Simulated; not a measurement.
# Pd(111) / 3 layers Zn(0001) / Pd(111): conductance against the plane-wave cutoff

A convergence study of Pd(111) / 3 layers Zn(0001) / Pd(111) over the plane-wave cutoff.

Program: an electronic-structure code. Level of theory: plane-wave DFT, PBE, PAW files; ballistic transport by layer matching (Landauer), zero bias. Results are calculated unless marked as measured.

This is a report of a sequence of runs, with most program output left out.

## 1. Starting point

The cell holds 11 atoms: 8 Pd and 3 Zn. Cell: a = 2.751 Å, b = 2.751 Å, c = 24.931 Å, α = 90.0°, β = 90.0°, γ = 120.0°. It derives from Pd and Zn. Regions: lead, 8 atoms (8 Pd); films, 3 atoms (3 Zn). The structure is stacked along c, and the current runs across the ab planes.

## 2. Rung 1

This rung of a ladder sets the plane-wave cutoff to 150 eV, coarser than advised. Energies from -0.27 to 0.27 eV in steps of 0.036 eV cover the slope of the Fermi function at 300 K, so the program can form a conductance.

File input.yaml:

```yaml
crystal:
  lattice:
    - [2.7505039575, 0.0, 0.0]
    - [-1.3752519787, 2.3820063004, 0.0]
    - [0.0, 0.0, 24.9310626917]
  atoms:
    - { symbol: Pd, position: [0.0, 0.0, 0.0450397383] }
    - { symbol: Pd, position: [0.3333333333, 0.6666666667, 0.1351192148] }
    - { symbol: Pd, position: [0.6666666667, 0.3333333333, 0.2251986914] }
    - { symbol: Pd, position: [0.0, 0.0, 0.3152781679] }
    - { symbol: Zn, position: [0.3333333333, 0.6666666667, 0.4068786041] }
    - { symbol: Zn, position: [0.6666666667, 0.3333333333, 0.5] }
    - { symbol: Zn, position: [0.3333333333, 0.6666666667, 0.5931213959] }
    - { symbol: Pd, position: [0.6666666667, 0.3333333333, 0.6847218321] }
    - { symbol: Pd, position: [0.0, 0.0, 0.7748013086] }
    - { symbol: Pd, position: [0.3333333333, 0.6666666667, 0.8648807852] }
    - { symbol: Pd, position: [0.6666666667, 0.3333333333, 0.9549602617] }
kpoints:
  mp_grid: { grid: [13, 13, 1] }
hamiltonian:
  xc: pbe
scf:
  occupations: { method: fermi_dirac, width: 0.1 }
output:
  transmission:
    leads: [[0, 1]]
    kmesh: [20, 20]
    e_range: [-0.27, 0.27]
    de: 0.036
basis:
  ecutwfc: 150
```

Launch:

```sh
$ dft run input.yaml --threads 4 --pin off --max-ram 8192MiB --backend cpu --events-out ev --progress --plain --runs-dir out
```

Wall time 38 s (4 threads of Intel Xeon Platinum 8488C (Sapphire Rapids), shared host); peak memory 1.3 GiB; 2.4 min of CPU time.

The run finished; it serves as a test, and its numbers are not taken as the result.

## 3. Rung 2

This rung of a ladder sets the plane-wave cutoff to 200 eV, coarser than advised.

input.yaml: that of step 2 with these lines changed.

```diff
@@ -30,2 +30,2 @@
 basis:
-  ecutwfc: 150
+  ecutwfc: 200
```

Run time: 53 s. Hardware: 4 threads; peak memory 1.7 GiB; 3.4 min of CPU time.

The run finished; it serves as a test, and its numbers are not taken as the result.

## 4. Rung 3

This rung of a ladder sets the plane-wave cutoff to 250 eV, coarser than advised.

input.yaml: that of step 3 with these lines changed.

```diff
@@ -30,2 +30,2 @@
 basis:
-  ecutwfc: 200
+  ecutwfc: 250
```

Elapsed: 14 s, on 4 threads; peak memory 0.59 GiB; 46 s of CPU time.

The run finished; it serves as a test, and its numbers are not taken as the result.

## 5. Rung 4

This rung of a ladder sets the plane-wave cutoff to 300 eV, coarser than advised.

input.yaml: that of step 4 with these lines changed.

```diff
@@ -30,2 +30,2 @@
 basis:
-  ecutwfc: 250
+  ecutwfc: 300
```

Wall time 26 s (4 threads); peak memory 0.64 GiB; 75 s of CPU time.

The run finished; it serves as a test, and its numbers are not taken as the result.

## 6. Rung 5

This rung of a ladder sets the plane-wave cutoff to 360 eV, coarser than advised.

input.yaml: that of step 5 with these lines changed.

```diff
@@ -30,2 +30,2 @@
 basis:
-  ecutwfc: 300
+  ecutwfc: 360
```

It took 28 s on 4 threads; peak memory 0.74 GiB.

The run finished; it serves as a test, and its numbers are not taken as the result.

## 7. Rung 6

This rung of a ladder sets the plane-wave cutoff to 420 eV.

input.yaml: that of step 6 with these lines changed.

```diff
@@ -30,2 +30,2 @@
 basis:
-  ecutwfc: 360
+  ecutwfc: 420
```

Run time: 38 s. Hardware: 4 threads; peak memory 0.84 GiB.

Numbers from this step:

```
free energy                                                                : -65740.7811 eV
energy at zero smearing                                                    : -65740.5513 eV
Fermi energy                                                               : 17.41 eV
cell area                                                                  : 6.552 Å²
step of the lead's potential                                               : 9.5 meV
ballistic conductance of the lead                                          : 1.57e15 S/m²
estimated errors of the lead's conductance                                 : 0, 5.1, 14.8 % (band edges, k-mesh, distance from neutral)
lead conductance per cell                                                  : 1.331 G₀
conductance of the junction                                                : 5.81e14 S/m²
junction conductance per cell                                              : 0.4912 G₀
estimated errors of the junction's conductance                             : 0.3, 1.9, 10.8, 8.3, 4.9 % (energy step, band edges, k-mesh, leads' steps, distance from neutral)
area resistance that the stack adds (contact term taken off, spin by spin) : 1.086 fΩ m²
```

Per spin. Transmission, zone mean against energy, zero at the Fermi level:

| energy (eV) | transmission, zone mean |
| --- | --- |
| -0.270 | 0.588 |
| -0.234 | 0.580 |
| -0.198 | 0.552 |
| -0.162 | 0.528 |
| -0.126 | 0.538 |
| -0.090 | 0.518 |
| -0.054 | 0.524 |
| -0.018 | 0.515 |
| 0.018 | 0.474 |
| 0.054 | 0.438 |
| 0.090 | 0.446 |
| 0.126 | 0.405 |
| 0.162 | 0.400 |
| 0.198 | 0.395 |
| 0.234 | 0.393 |
| 0.270 | 0.402 |

The lead's potential steps by 9.5 meV from period to period, small in itself. The program estimates the junction's conductance to 11 % from the k-mesh, 4.9 % from the leads' distance from neutral and 8.3 % from their steps.

## 8. Rung 7

This rung of a ladder sets the plane-wave cutoff to 500 eV.

input.yaml: that of step 7 with these lines changed.

```diff
@@ -30,2 +30,2 @@
 basis:
-  ecutwfc: 420
+  ecutwfc: 500
```

Wall time 49 s (4 threads); peak memory 0.99 GiB; 2.9 min of CPU time.

This step gave:

```
free energy                                    : -65740.8045 eV
energy at zero smearing                        : -65740.5747 eV
ballistic conductance of the lead              : 1.58e15 S/m²
estimated errors of the lead's conductance     : 0, 5.1, 14.7 % (band edges, k-mesh, distance from neutral)
lead conductance per cell                      : 1.332 G₀
junction conductance per cell                  : 0.4913 G₀
estimated errors of the junction's conductance : 0.4, 2.2, 10.8, 9.2, 4.9 % (energy step, band edges, k-mesh, leads' steps, distance from neutral)
```

The conductance of the junction is 5.8e14 S/m², 0.026 % over the 5.8e14 S/m² of the last finished run, within the error estimates, leads' steps apart, of 11 and 11 %.

## 9. Rung 8

This rung of a ladder sets the plane-wave cutoff to 600 eV.

input.yaml: that of step 8 with these lines changed.

```diff
@@ -30,2 +30,2 @@
 basis:
-  ecutwfc: 500
+  ecutwfc: 600
```

Elapsed: 66 s, on 4 threads; peak memory 1.2 GiB.

This step gave:

| Item | Value |
| --- | --- |
| free energy | -65740.8090 eV |
| energy at zero smearing | -65740.5792 eV |
| lead conductance per cell | 1.333 G₀ |
| junction conductance per cell | 0.4916 G₀ |
| estimated errors of the junction's conductance | 0.2, 0.3, 10.8, 12.3, 4.9 % (energy step, band edges, k-mesh, leads' steps, distance from neutral) |

Per spin. Transmission, zone mean against energy, zero at the Fermi level:

| energy (eV) | transmission, zone mean |
| --- | --- |
| -0.270 | 0.589 |
| -0.234 | 0.579 |
| -0.198 | 0.553 |
| -0.162 | 0.528 |
| -0.126 | 0.538 |
| -0.090 | 0.518 |
| -0.054 | 0.524 |
| -0.018 | 0.515 |
| 0.018 | 0.474 |
| 0.054 | 0.438 |
| 0.090 | 0.447 |
| 0.126 | 0.405 |
| 0.162 | 0.400 |
| 0.198 | 0.395 |
| 0.234 | 0.393 |
| 0.270 | 0.402 |

The conductance of the junction is 5.8e14 S/m², 0.052 % over the 5.8e14 S/m² of the last finished run, within the error estimates, leads' steps apart, of 11 and 11 %. The estimate from the leads' steps, 12 %, is larger still.

## 10. The ladder

Times are for 4 threads of Intel Xeon Platinum 8488C (Sapphire Rapids), shared host. Results by setting:

| no. | rung (eV) | conductance of the junction (S/m²) | area resistance that the stack adds (contact term taken off, spin by spin) (fΩ m²) | time | memory (GiB) |
| --- | --- | --- | --- | --- | --- |
| 1 | 420 | 5.81e14 | 1.086 | 38 s | 0.84 |
| 2 | 500 | 5.81e14 | 1.086 | 49 s | 0.99 |
| 3 | 600 | 5.81e14 | 1.086 | 66 s | 1.2 |

The runs together. Transmission, zone mean against energy, zero at the Fermi level:

| energy (eV) | 420 = 500 | 600 |
| --- | --- | --- |
| -0.270 | 0.588 | 0.589 |
| -0.234 | 0.580 | 0.579 |
| -0.198 | 0.552 | 0.553 |
| -0.162 | 0.528 | 0.528 |
| -0.126 | 0.538 | 0.538 |
| -0.090 | 0.518 | 0.518 |
| -0.054 | 0.524 | 0.524 |
| -0.018 | 0.515 | 0.515 |
| 0.018 | 0.474 | 0.474 |
| 0.054 | 0.438 | 0.438 |
| 0.090 | 0.446 | 0.447 |
| 0.126 | 0.405 | 0.405 |
| 0.162 | 0.400 | 0.400 |
| 0.198 | 0.395 | 0.395 |
| 0.234 | 0.393 | 0.393 |
| 0.270 | 0.402 | 0.402 |

## 11. Outcome

```yaml
conductance_plane_wave_cutoff_420: 0.5809×10¹⁵ S/m²
conductance_plane_wave_cutoff_500: 0.5810×10¹⁵ S/m²
conductance_plane_wave_cutoff_600: 0.5813×10¹⁵ S/m²
```

What this shows: Over the ladder the conductance spans 37 %. Distance from the last rung (600, 66 s): 150: 7.1 % in 38 s; 200: 22 % in 53 s; 250: 16 % in 14 s; 300: 3.5 % in 26 s; 360: 0.15 % in 28 s; 420: 0.077 % in 38 s; 500: 0.052 % in 49 s. From 360 on, every rung lies within 2 % of the last, at 43 % of its time. That rung is coarser than advised, so other results of it aren't to be trusted. The area resistance, a difference of two terms and so more sensitive, spans 1.09 to 1.09 fΩ m² over the rungs at advised settings. The last rung is a reference, not a proven limit, and errors from the settings that all rungs share don't show in this ladder. Among the rungs at advised settings, the program's error estimate for the conductance, leads' steps apart, is near 11 %. Zn(0001) is stretched by 3.2 % in plane to fit Pd(111), at its own atomic volume.

[Logs are printed without paths, hosts, clocks, repeated set-up lines and the standing remarks that a program may print on its own settings, such as how far it seeks lower states.]

[Hosts, paths, dates, database ids (printed as entryN), source tags and the programs' standing remarks are cut or masked in the printed files.]
